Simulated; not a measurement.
# Simulated STM of V monolayer on Mo(100), started ferromagnetic, part 2 of 3

Aim: Tersoff-Hamann images and vacuum spectra of V monolayer on Mo(100), started ferromagnetic.

Plane-wave DFT, PBE, built-in PAW (the session's first sound run).

So far, work function, upper face (eV): step 2 (relaxing the slab) 3.57.

## 3. Images and spectra

This step: plane-wave DFT, PBE, built-in PAW; Tersoff-Hamann images.

In the Tersoff-Hamann model the current follows the density of the states between the Fermi level and the bias, at the tip's place. That density is a faint tail, so the mesh is dense, empty bands are added and converged tightly, and narrow windows give the spectrum.

input.yaml reads:

```yaml
crystal:
  lattice:
    - [4.4547727215, 0.0, 0.0]
    - [0.0, 4.4547727215, 0.0]
    - [0.0, 0.0, 24.8688636364]
  atoms:
    - { symbol: Mo, position: [0.0, 0.5, 0.3417928589] }
    - { symbol: Mo, position: [0.5, 0.0, 0.3417928589] }
    - { symbol: Mo, position: [0.0, 0.0, 0.4051250651] }
    - { symbol: Mo, position: [0.5, 0.5, 0.4051250651] }
    - { symbol: Mo, position: [0.0, 0.5, 0.4680716504] }
    - { symbol: Mo, position: [0.5, 0.0, 0.4680716504] }
    - { symbol: Mo, position: [0.0, 0.0, 0.5317417547] }
    - { symbol: Mo, position: [0.5, 0.5, 0.5317417547] }
    - { symbol: Mo, position: [0.0, 0.5, 0.5962721691] }
    - { symbol: Mo, position: [0.5, 0.0, 0.5962721691] }
    - { symbol: V, position: [0.0, 0.0, 0.6506516509], spin: 3.0 }
    - { symbol: V, position: [0.5, 0.5, 0.6506516509], spin: 3.0 }
magnetization:
  spin_polarized: true
kpoints:
  mp_grid: { grid: [14, 14, 1] }
hamiltonian:
  xc: pbe
scf:
  occupations: { method: fermi_dirac, width: 0.05 }
  convergence: { dr2_threshold: 1.0e-09 }
  n_extra_bands: 25
efield:
  axis: 3
  dipole_correction: true
  ramp_position: 0.97
  ramp_width: 0.06
output:
  band_densities:
    - { e_range: [-0.3, 0] }
    - { e_range: [-1.0, 0] }
    - { e_range: [-2.0, 0] }
    - { e_range: [0, 0.3] }
    - { e_range: [0, 1.0] }
    - { e_range: [0, 2.0] }
    - { e_range: [-2.0, -1.8] }
    - { e_range: [-1.8, -1.6] }
    - { e_range: [-1.6, -1.4] }
    - { e_range: [-1.4, -1.2] }
    - { e_range: [-1.2, -1.0] }
    - { e_range: [-1.0, -0.8] }
    - { e_range: [-0.8, -0.6] }
    - { e_range: [-0.6, -0.4] }
    - { e_range: [-0.4, -0.2] }
    - { e_range: [-0.2, 0.0] }
    - { e_range: [0.0, 0.2] }
    - { e_range: [0.2, 0.4] }
    - { e_range: [0.4, 0.6] }
    - { e_range: [0.6, 0.8] }
    - { e_range: [0.8, 1.0] }
    - { e_range: [1.0, 1.2] }
    - { e_range: [1.2, 1.4] }
    - { e_range: [1.4, 1.6] }
    - { e_range: [1.6, 1.8] }
    - { e_range: [1.8, 2.0] }
  band_residual_tolerance: 0.0001
  dos: { projected: true, e_range: [-5, 4] }
  write_potential: true
  write_density: true
  volumetric_format: npy
```

Command:

```console
$ dft run input.yaml --threads 4 --pin off --max-ram 6144MiB --backend cpu --events-out ev --progress --plain --runs-dir out
```

Numbers of over 12 decimals in the logs are rounded to 6 here.

The program printed:

```text
[...]
Crystal: 12 atoms, lattice volume = 493.523 Å³
Basis set: ecut = 420 eV, 9723 PW (Γ)
Bands: 108, of which v1, the nominal top of the filled ones, is band 83 counted from 1 (82 counted from 0)
Symmetry: 16 space group operations
k-points: 36 of 196
[...]
Starting moments: Σ|m| = 6 μB on 2 of 12 sites
[...]
SCF iter   1: F=—  HF=-55388.871237 eV  |F-HF|=—  |Δ(HF+E_count)|=         —  Δρ=4.65e-2 (↑4.65e-2 ↓4.42e-2)  dr2=1.49e2  dr2_m=4.04e0  M=2.351 μB ∫|m|=3.151 μB  β_m=0.49  ethr=3.10e-3  p=0.000 e·Å  D=2.56e-8 V/Å  ΔV_dip=-0.00 eV  dr2_dipole=3.90e1  V_vac-E_F(+/−)=6.36/6.36 eV  ⟨swp⟩=9.5  Hψ=38007  notcnv=0  defer=29
[...]
SCF iter  19: F=-55377.599264 eV  HF=-55377.599264 eV  |F-HF|=7.28e-12  |Δ(HF+E_count)|=  7.57e-10  Δρ=9.53e-8 (↑9.15e-8 ↓9.53e-8)  dr2=1.72e-10  dr2_m=2.02e-11  M=2.954 μB ∫|m|=4.189 μB  ethr=1.00e-12  p=0.044 e·Å  D=1.61e-2 V/Å  ΔV_dip=-0.40 eV  dr2_dipole=3.65e-12  V_vac-E_F(+/−)=3.55/3.95 eV  ⟨swp⟩=13.3  Hψ=31386  notcnv=0
SCF 1 converged in 19 iterations: F = -55377.599264 eV  dr2 = 1.72e-10
[...]
NSCF: frozen V_eff on 34 k-points
efield: sawtooth ramp at fractional position 0.9700 (kept from the solve that this one continues, or follows in the run), width 0.0600; the density the first Hamiltonian is built on has a dipole p = 0.044 e·Å; the dipole correction subtracts the counter field D = 1.61e-2 V/Å, which shifts the + side's vacuum level by -0.40 eV against the − side's; the planar-averaged density in the ramp window peaks in size at 2.0e-6 e/Å³
SCF converged after 19 iterations
Magnetization: 2.9538 μB (84.4769 up, 81.5231 down)
Absolute magnetization: 4.1916 μB (∫|ρ↑−ρ↓|, with the PAW one-centre terms)
[...]
Per-site moments (μB) at R_I (Å): [(0.026825, 1.125292), (0.026825, 1.125292), (0.00443588, 1.123012), (0.00443588, 1.123012), (0.046557, 1.123012), (0.046557, 1.123012), (0.062245, 1.127297), (0.062245, 1.127297), (-0.212814, 1.074886), (-0.212814, 1.074886), (1.310489, 1.074886), (1.310489, 1.074886)]
Free energy (F): -55377.599264 eV
[...]
Internal energy: -55377.498964 eV  (E = F + TS)
E sigma→0 (E₀):  -55377.549114 eV
Entropy (-TS):   -0.100300 eV (-8.358 meV/atom)
Fermi energy:    5.284925 eV
Dipole field:    D = 0.016113 V/Å  (p = 0.043946 e·Å, saw-weighted, corrected)
Work function:   Φ+ = 3.5512 eV   Φ− = 3.9519 eV
[...]
--- Band table (eV; the first three rows and the last of 72) ---
  k-point 0 ↑: bands = [... 79 lower, 4.9038, 5.0736, 5.1040, 5.1040, 5.2640, 5.5688, 5.5688, 5.7312, ... 21 higher]
  k-point 1 ↑: bands = [... 79 lower, 5.0103, 5.0160, 5.0316, 5.0613, 5.2432, 5.4963, 5.5897, 5.7877, ... 21 higher]
  k-point 2 ↑: bands = [... 79 lower, 4.8118, 4.9464, 4.9533, 5.1711, 5.3074, 5.5734, 5.6714, 5.9366, ... 21 higher]
  k-point 35 ↓: bands = [... 79 lower, 4.9186, 5.2977, 5.2977, 5.5482, 5.5482, 5.8440, 5.8440, 6.2594, ... 21 higher]
--- Band densities, each state counted as filled ---
  window                                       electrons  max residual (eV)  cut levels
  e_range: [-0.3, 0]                 2.724490 + 2.020408             2.7e-6           0
  e_range: [-1, 0]                   7.775510 + 5.841837             2.7e-6           0
  e_range: [-2, 0]                 15.979592 + 13.974490             2.7e-6           0
  e_range: [0, 0.3]                  1.602041 + 1.775510             7.7e-6           0
  e_range: [0, 1]                    5.974490 + 6.280612             4.9e-5           0
  e_range: [0, 2]                  16.188776 + 16.897959             3.0e-5           0
  e_range: [-2, -1.8]                1.612245 + 1.622449             2.3e-6           0
  e_range: [-1.8, -1.6]              1.780612 + 1.714286             2.1e-6           0
  e_range: [-1.6, -1.4]              1.632653 + 1.714286             2.5e-6           0
  e_range: [-1.4, -1.2]              1.989796 + 1.428571             2.6e-6           0
  e_range: [-1.2, -1]                1.188776 + 1.653061             2.4e-6           0
  e_range: [-1, -0.8]                0.964286 + 0.852041             2.5e-6           0
  e_range: [-0.8, -0.6]              0.897959 + 1.255102             2.1e-6           0
  e_range: [-0.6, -0.4]              1.913265 + 1.132653             2.6e-6           0
  e_range: [-0.4, -0.2]              2.719388 + 1.280612             2.7e-6           0
  e_range: [-0.2, 0]                 1.280612 + 1.321429             2.6e-6           0
  e_range: [0, 0.2]                  0.755102 + 1.153061             7.7e-6           0
  e_range: [0.2, 0.4]                1.193878 + 1.244898             9.6e-6           0
  e_range: [0.4, 0.6]                1.000000 + 0.994898             3.4e-5           0
  e_range: [0.6, 0.8]                1.132653 + 1.229592             4.9e-5           0
  e_range: [0.8, 1]                  1.892857 + 1.658163             4.8e-5           0
  e_range: [1, 1.2]                  1.857143 + 1.867347             4.8e-5           0
  e_range: [1.2, 1.4]                2.040816 + 1.897959             4.3e-5           0
  e_range: [1.4, 1.6]                2.658163 + 2.056122             3.4e-5           0
  e_range: [1.6, 1.8]                1.923469 + 2.500000             3.0e-5           0
  e_range: [1.8, 2]                  1.734694 + 2.295918             2.6e-5           0
```

It took 7.3 min on 4 threads of Arm Neoverse V1, shared host; peak memory 4.1 GiB.

The column dr2 measures how far the density is from self-consistency, as an energy; F and HF (Harris–Foulkes) agree once it is small.

Numbers from this step:

```yaml
energy_at_zero_smearing: -55377.5491 eV
total_moment: 2.954 μB
work_function_upper_face: 3.551 eV
work_function_lower_face: 3.952 eV
dipole_along_the_normal: 0.04395 e·Å
decay_constant_at_minus_0p3_v: 0.9597 Å⁻¹
decay_constant_at_minus_1_v: 1.011 Å⁻¹
decay_constant_at_minus_2_v: 1.044 Å⁻¹
decay_constant_at_plus_0p3_v: 0.9190 Å⁻¹
decay_constant_at_plus_1_v: 0.8915 Å⁻¹
decay_constant_at_plus_2_v: 0.8605 Å⁻¹
step_between_the_vacuum_levels: -0.4007 eV
```

Tip height over the top atom over a1 and a2. Constant current at the density 2.286e-04 e/Å^3, sample bias +0.3 V, tip polarisation 0.4 along the up spin.

Ten even steps from '0' (3.470 Å) to '9' (3.520 Å), each cell a mean:
```
999988765432100000123456788999
999988765432211011223456788999
998887765543222222234556778889
877777766554433333445566777777
666676666655554445555666667666
555556666666666666666666665555
334445566777777777777766554443
222344566778888888887766544322
111223456788999999988765432211
000123456788999999988765432100
000123456788999999988765432100
000123456788999999988765432100
011223456788999999988765432211
222234556778889998887765543222
333445566777777877777766554433
445555666667666666676666655554
666666666665555555556666666666
777777766554443334445566777777
888887766543322222334566778888
999988765432211111223456788999
999988765432100000123456788999
999988765432100000123456788999
```
Columns: a1 from 0 to 0.967; rows upwards: a2 from 0 to 0.967.

Tip height over the top atom over a1 and a2. Constant current at the density 8.651e-04 e/Å^3, sample bias +1 V, tip polarisation 0.4 along the up spin.

Ten even steps from '0' (3.41 Å) to '9' (3.57 Å), each cell a mean:
```
999987654322100000122345678999
999887654432110001123445678899
888877654433221112233445677888
777766655443333333334455666777
666655555444444444444455555666
444445555555555555555555554444
333344455566677777666555444333
222233455667788888776655433222
111123445678889998887654432111
000122345678999999987654322100
000112345678999999987654321100
000122345678999999987654322100
001123445678899999887654432110
112233445677888888877654433221
333334455666777777766655443333
444444455555666666655555444444
555555555554444444445555555555
777666555444333333344455566677
888776655433222222233455667788
998887654432111111123445678889
999987654322100000122345678999
999987654321100000112345678999
```
Columns: a1 from 0 to 0.967; rows upwards: a2 from 0 to 0.967.

Tip height over the top atom over a1 and a2. Constant current at the density 1.239e-04 e/Å^3, sample bias -0.3 V, tip polarisation 0.4 along the up spin.

Ten even steps from '0' (3.470 Å) to '9' (3.510 Å), each cell a mean:
```
001235678899999999999887653210
112345678999999999999987654321
333456789999999999999998765433
555677899999998889999999877655
667788999999888888899999988776
778899999998777677789999999887
889999999887655555678899999998
999999998876543334567889999999
999999987754322122345778999999
999999887653210001235678899999
899998877643210001234677889999
999999887653210001235678899999
999999987654321112345678999999
999999998765433333456789999999
889999999877655555677899999998
888899999988776667788999999888
677789999999887778899999998777
555678899999998889999999887655
334567889999999999999998876543
122345778999999999999987754322
001235678899999999999887653210
001234677889999899998877643210
```
Columns: a1 from 0 to 0.967; rows upwards: a2 from 0 to 0.967.

Tip height over the top atom over a1 and a2. Constant current at the density 2.369e-04 e/Å^3, sample bias -1 V.

Ten even steps from '_' (3.464 Å) to '@' (3.522 Å), each cell a mean:
```
____....::--==++**##%%%%@@@@@@@@@@@@@@%%%%##**++==--::....__
......::--==++****##%%%%@@@@@@@@@@@@@@%%%%##****++==--::....
::::::--====++**####%%%%%%%%@@@@@@%%%%%%%%####**++====--::::
--======++++****########%%%%%%%%%%%%%%########****++++======
++++++++******##################################******++++++
********##########********++++++++++********##########******
################****++++==============++++****##############
%%%%%%%%%%%%####**++++==----::::::----==++++**####%%%%%%%%%%
@@@@@@@@%%%%##****++==--::::......::::--==++****##%%%%@@@@@@
@@@@@@@@%%%%##**++==--::....______....::--==++**##%%%%@@@@@@
@@@@@@@@%%%%##**++==--::..__________..::--==++**##%%%%@@@@@@
@@@@@@@@%%%%##**++==--::....______....::--==++**##%%%%@@@@@@
@@@@@@@@%%%%##****++==--::..........::--==++****##%%%%@@@@@@
@@@@%%%%%%%%####**++====--::::::::::--====++**####%%%%%%%%@@
%%%%%%%%########****++++======--======++++****########%%%%%%
##################******++++++++++++++******################
++++++********##########**************##########********++++
========++++****##############################****++++======
::::----==++++**####%%%%%%%%%%%%%%%%%%%%%%####**++++==----::
....::::--==++****##%%%%@@@@@@@@@@@@@@%%%%##****++==--::::..
____....::--==++**##%%%%@@@@@@@@@@@@@@%%%%##**++==--::....__
______..::--==++**##%%%%@@@@@@@@@@@@@@%%%%##**++==--::..____
```
Columns: a1 from 0 to 0.967; rows upwards: a2 from 0 to 0.967.

Density over a1 and a2. Constant height 3.5 Å over the top atom, sample bias +2 V, tip polarisation 0.4 along the up spin.

Ten even steps from '0' (1.31 × 1e-3 e/Å³) to '9' (1.88 × 1e-3 e/Å³), each cell a mean:
```
999887654321100000112345678899
998876654321100000112345667889
888776554332211111223345567788
766665544333222222233344556666
555555444444333333344444455555
444444444445555555554444444444
223333444556666666665544433332
112223345566777777766554332221
001122345667888988876654322110
000112345678899999887654321100
000012345678899999887654321000
000112345678899999887654321100
000112345667889998876654321100
111223345567788888776554332211
222233344556666766665544333222
333344444455555555555444444333
555554444444444444444444445555
666665544433332223333444556666
777766554332221112223345566777
988876654322110001122345667888
999887654321100000112345678899
999887654321000000012345678899
```
Columns: a1 from 0 to 0.967; rows upwards: a2 from 0 to 0.967.

The local density of states 4 A over the top atom by energy, zero at the Fermi level; values in e/(Å³ eV):

```tsv
energy (eV)	mean over the cell	over the first top atom	over the second top atom	over V (atom 11)	over Mo (atom 9)
-1.90	3.7e-6	2.7e-6	2.7e-6	2.7e-6	4.7e-6
-1.70	7.7e-6	6.7e-6	6.7e-6	6.7e-6	8.7e-6
-1.50	1.4e-5	1.3e-5	1.3e-5	1.3e-5	1.5e-5
-1.30	3.4e-5	3.2e-5	3.2e-5	3.2e-5	3.6e-5
-1.10	4.4e-5	4.0e-5	4.0e-5	4.0e-5	4.7e-5
-0.90	3.7e-5	3.3e-5	3.3e-5	3.3e-5	4.1e-5
-0.70	4.0e-5	3.5e-5	3.5e-5	3.5e-5	4.6e-5
-0.50	6.7e-5	6.3e-5	6.3e-5	6.3e-5	7.0e-5
-0.30	2.2e-4	2.2e-4	2.2e-4	2.2e-4	2.2e-4
-0.10	6.7e-5	6.1e-5	6.1e-5	6.1e-5	7.0e-5
0.10	1.5e-4	1.5e-4	1.5e-4	1.5e-4	1.5e-4
0.30	3.1e-4	3.2e-4	3.2e-4	3.2e-4	3.1e-4
0.50	4.6e-4	4.7e-4	4.7e-4	4.7e-4	4.4e-4
0.70	5.2e-4	5.7e-4	5.7e-4	5.7e-4	4.9e-4
0.90	3.2e-4	3.8e-4	3.8e-4	3.8e-4	2.6e-4
1.10	3.9e-4	4.3e-4	4.3e-4	4.3e-4	3.5e-4
1.30	3.4e-4	3.8e-4	3.8e-4	3.8e-4	2.9e-4
1.50	3.3e-4	3.7e-4	3.7e-4	3.7e-4	2.9e-4
1.70	5.4e-4	6.1e-4	6.1e-4	6.1e-4	4.8e-4
1.90	3.6e-4	4.3e-4	4.3e-4	4.3e-4	2.9e-4
```

The spin polarisation of the vacuum states at 4 A by energy, zero at the Fermi level:

```tsv
energy (eV)	mean over the cell	over the first top atom	over the second top atom	over V (atom 11)	over Mo (atom 9)
-1.90	0.339	0.334	0.334	0.334	0.332
-1.70	0.482	0.518	0.518	0.518	0.447
-1.50	0.318	0.352	0.352	0.352	0.288
-1.30	0.776	0.772	0.772	0.772	0.780
-1.10	0.112	0.0924	0.0924	0.0924	0.129
-0.90	0.0794	0.0502	0.0502	0.0502	0.0931
-0.70	-0.117	-0.127	-0.127	-0.127	-0.125
-0.50	0.547	0.613	0.613	0.613	0.483
-0.30	0.893	0.912	0.912	0.912	0.873
-0.10	0.527	0.602	0.602	0.602	0.452
0.10	0.707	0.781	0.781	0.781	0.636
0.30	0.587	0.656	0.656	0.656	0.518
0.50	-0.604	-0.589	-0.589	-0.589	-0.623
0.70	-0.107	-0.0521	-0.0521	-0.0521	-0.162
0.90	0.104	0.229	0.229	0.229	-0.0513
1.10	-0.166	-0.0896	-0.0896	-0.0896	-0.246
1.30	-0.356	-0.246	-0.246	-0.246	-0.485
1.50	-0.540	-0.467	-0.467	-0.467	-0.621
1.70	-0.851	-0.820	-0.820	-0.820	-0.884
1.90	-0.494	-0.546	-0.546	-0.546	-0.424
```

States from 0 to 1 eV. Table of planar mean of the window's density by height over the top atom:

```tsv
height over the top atom (Å)	planar mean of the window's density (e/Å³)
1.50	0.0209
1.75	0.0149
2.00	0.0102
2.25	0.00692
2.50	0.00463
2.75	0.00307
3.00	0.00202
3.25	0.00132
3.50	8.6e-4
3.75	5.5e-4
4.00	3.5e-4
4.25	2.3e-4
4.50	1.4e-4
4.75	9.0e-5
5.00	5.7e-5
5.25	3.6e-5
5.50	2.2e-5
5.75	1.4e-5
6.00	8.7e-6
6.25	5.5e-6
6.50	3.4e-6
6.75	2.1e-6
7.00	1.3e-6
```

Projected DOS per atom over height of the atomic layer and energy from the Fermi level. Layers: Mo2 Mo2 Mo2 Mo2 Mo2 V2 from below.

Values in states/eV, 22 rows by 6 columns, each cell a mean:
```
0.76 1.25 1.44 1.53 1.69 2.00
1.25 1.29 1.72 1.75 1.50 2.42
2.66 1.66 1.84 1.83 1.27 2.07
2.12 1.52 1.46 1.21 0.86 2.10
1.21 1.07 0.87 0.84 0.81 2.64
1.16 0.61 0.56 0.57 0.48 1.46
1.62 0.41 0.64 0.50 0.57 1.48
2.87 0.54 0.76 0.77 0.59 2.32
2.59 0.69 0.64 0.81 0.63 2.06
1.03 0.64 0.44 0.67 0.73 1.15
1.46 0.83 1.08 1.27 1.29 1.41
1.38 1.05 1.38 1.33 1.57 1.32
1.48 1.38 1.17 1.13 2.09 1.26
1.19 1.21 1.01 0.81 1.54 0.85
1.42 1.81 1.34 1.24 1.70 0.78
0.96 1.84 1.54 1.88 1.95 0.93
1.25 1.85 1.34 1.22 1.50 0.68
1.06 1.45 1.50 1.51 1.11 0.27
0.46 1.17 1.26 1.33 1.20 0.30
0.35 1.15 1.49 1.46 0.98 0.22
0.29 1.02 1.49 1.27 0.73 0.16
0.17 0.53 0.68 0.58 0.40 0.11
```
Columns: height of the atomic layer (Å) from 8.5 to 16.2 (not evenly spaced); rows upwards: energy from the Fermi level (eV) from -4.97 to 2.31.

Site moment by atom:

```tsv
atom	site moment (μB)
Mo1	0.03
Mo2	0.03
Mo3	0.00
Mo4	0.00
Mo5	0.05
Mo6	0.05
Mo7	0.06
Mo8	0.06
Mo9	-0.21
Mo10	-0.21
V11	1.31
V12	1.31
```

Spin density in the ca plane at fractional y = 0.000, with atoms of Mo and V within 0.2 Å of it.

Ten even steps from '0' (-0.1 e/Å³) to '9' (1.5 e/Å³), each cell a mean:
```
00000000000000000000001574100000000000000000
00000000000000000000001221100000000000000000
00000000000000000000000000000000000000000000
00000000000000000000000000000000000000000000
00000000000000000000000000000000000000000000
00000000000000000000000000000000000000000000
00000000000000000000000000000000000000000000
00000000000000000000000000000000000000000000
00000000000000000000000000000000000000000000
00000000000000000000001111000000000000000000
00000000000000000000001343100000000000000000
00000000000000000000002694100000000000000000
```
Columns run along c (16.0 Å, from fractional 0.30 to 0.95 of the cell), rows up along a (4.5 Å). Atoms in or near the plane, at fractional coordinates: Mo at (0.34, 0.50), Mo at (0.41, 0.00), Mo at (0.47, 0.50), Mo at (0.53, 0.00), Mo at (0.60, 0.50), V at (0.65, 0.00).

Band density in the ca plane at fractional y = 0.000, with atoms of Mo and V within 0.2 Å of it.

Ten steps, logarithmic in the rise over the least value, from '0' (0.00 Å⁻³) to '9' (0.58 Å⁻³), each cell a mean:
```
11111244431112344421125897421000000000000000
12222333321122344421124666421000000000000000
23344332112223332211123443221000000000000000
35666431113443221112333322211000000000000000
45777531124554321124443221110000000000000000
35676521124444321124442111110000000000000000
35777521124554321124443221110000000000000000
35676531113444321123333222110000000000000000
34455421112333322111223333211000000000000000
22333333221222333311124554321000000000000000
11122244431122344421125787421000000000000000
11111134421112344421125998421000000000000000
```
Columns run along c (16.0 Å, from fractional 0.30 to 0.95 of the cell), rows up along a (4.5 Å). Atoms in or near the plane, at fractional coordinates: Mo at (0.34, 0.50), Mo at (0.41, 0.00), Mo at (0.47, 0.50), Mo at (0.53, 0.00), Mo at (0.60, 0.50), V at (0.65, 0.00).

Band density in the ca plane at fractional y = 0.000, with atoms of Mo and V within 0.2 Å of it.

Ten steps, logarithmic in the rise over the least value, from '0' (0.0 Å⁻³) to '9' (1.5 Å⁻³), each cell a mean:
```
11122344542222445531235897421000000000000000
12223344432222344421234676421000000000000000
23334332222223333222233444321000000000000000
34555431113333322223333333211000000000000000
35677531124444322134444332211000000000000000
35676521124444321135443332211000000000000000
35677531124444321135443332211000000000000000
35666531123443322224443332211000000000000000
24444432122333322222233333211000000000000000
22233333322222344321234555321000000000000000
11222344542222455431235787421000000000000000
11112244432222345432235998421000000000000000
```
Columns run along c (16.0 Å, from fractional 0.30 to 0.95 of the cell), rows up along a (4.5 Å). Atoms in or near the plane, at fractional coordinates: Mo at (0.34, 0.50), Mo at (0.41, 0.00), Mo at (0.47, 0.50), Mo at (0.53, 0.00), Mo at (0.60, 0.50), V at (0.65, 0.00).

By hand: a state at energy E under a flat barrier decays with κ = 0.512 √(barrier in eV) Å⁻¹. For the window at +0.3 V the mean barrier is 3.55 − (+0.15) = 3.40 eV, so κ = 0.94 Å⁻¹ for states at the zone centre; the fit gives 0.92 Å⁻¹. It is smaller, as where the barrier has not reached its full height so near the surface.

Over the biases and setpoints the corrugation runs from 0.016 to 0.18 Å.

[end of part 2 of 3]

[Logs are printed without paths, hosts, clocks, repeated set-up lines and the standing remarks that a program may print on its own settings, such as how far it seeks lower states.]

[Hosts, paths, dates, database ids (printed as entryN), source tags and the programs' standing remarks are cut or masked in the printed files.]
